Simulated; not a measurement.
Records of electronic-structure calculations.

```json
{"subject": "Stack of 1T-SnO2 under 2H-CrSe2, upper layer turned by 180° in a perpendicular field", "lattice_ang": [[3.2009, 0.0, 0.0], [-1.6004, 2.772, 0.0], [0.0, 0.0, 26.0541]], "atoms": [["O", 0.6667, 0.3333, 0.3454], ["Sn", 0.0, 1.0, 0.3845], ["O", 0.3333, 0.6667, 0.4239], ["Se", 0.0, 1.0, 0.5346], ["Cr", 0.3333, 0.6667, 0.5944], ["Se", 0.0, 1.0, 0.6546]], "method": "plane-wave DFT, PBE-D3(BJ), built-in PAW (and 2 further levels or steps)", "program": "unnamed code", "settings_of_one_run": "cutoff 420 eV, 18×18×1 k-mesh, smearing width 0.05 eV, 2 layers, stack of 1T-SnO2 under 2H-CrSe2, upper layer turned by 180°", "cost": "11 runs, 6 min in all on 4 threads of Intel Xeon Platinum 8488C (Sapphire Rapids), shared host (the runs of this entry)", "notes": "This run has no spin polarisation, although Cr can carry a moment. The program’s warnings: xc potential rough in thin density. Semilocal functionals give gaps that are too small, and excitons are not included. The main runs have no spin polarisation; a magnetic state could lie lower and would change these results. Spin-orbit coupling is left out, which matters for the bands of elements this heavy.", "results": {"gap_without_field": "0.394 eV", "ionisation_energy_upper_face": "5.26 eV", "electron_affinity_upper_face": "4.87 eV", "step_between_the_vacuum_levels": "-0.440 eV", "equivalent_conductor_thickness_atoms_held": "9.07 Å", "equivalent_conductor_thickness_atoms_relaxed": "9.33 Å"}}
```

[Logs are printed without paths, hosts, clocks, repeated set-up lines and the standing remarks that a program may print on its own settings, such as how far it seeks lower states.]

[Hosts, paths, dates, database ids (printed as entryN), source tags and the programs' standing remarks are cut or masked in the printed files.]

[Maps of the electrostatic potential energy from the program leave out the sawtooth potential of an applied field or a dipole correction, so their vacuum need not be flat; planar profiles and work functions include it.]
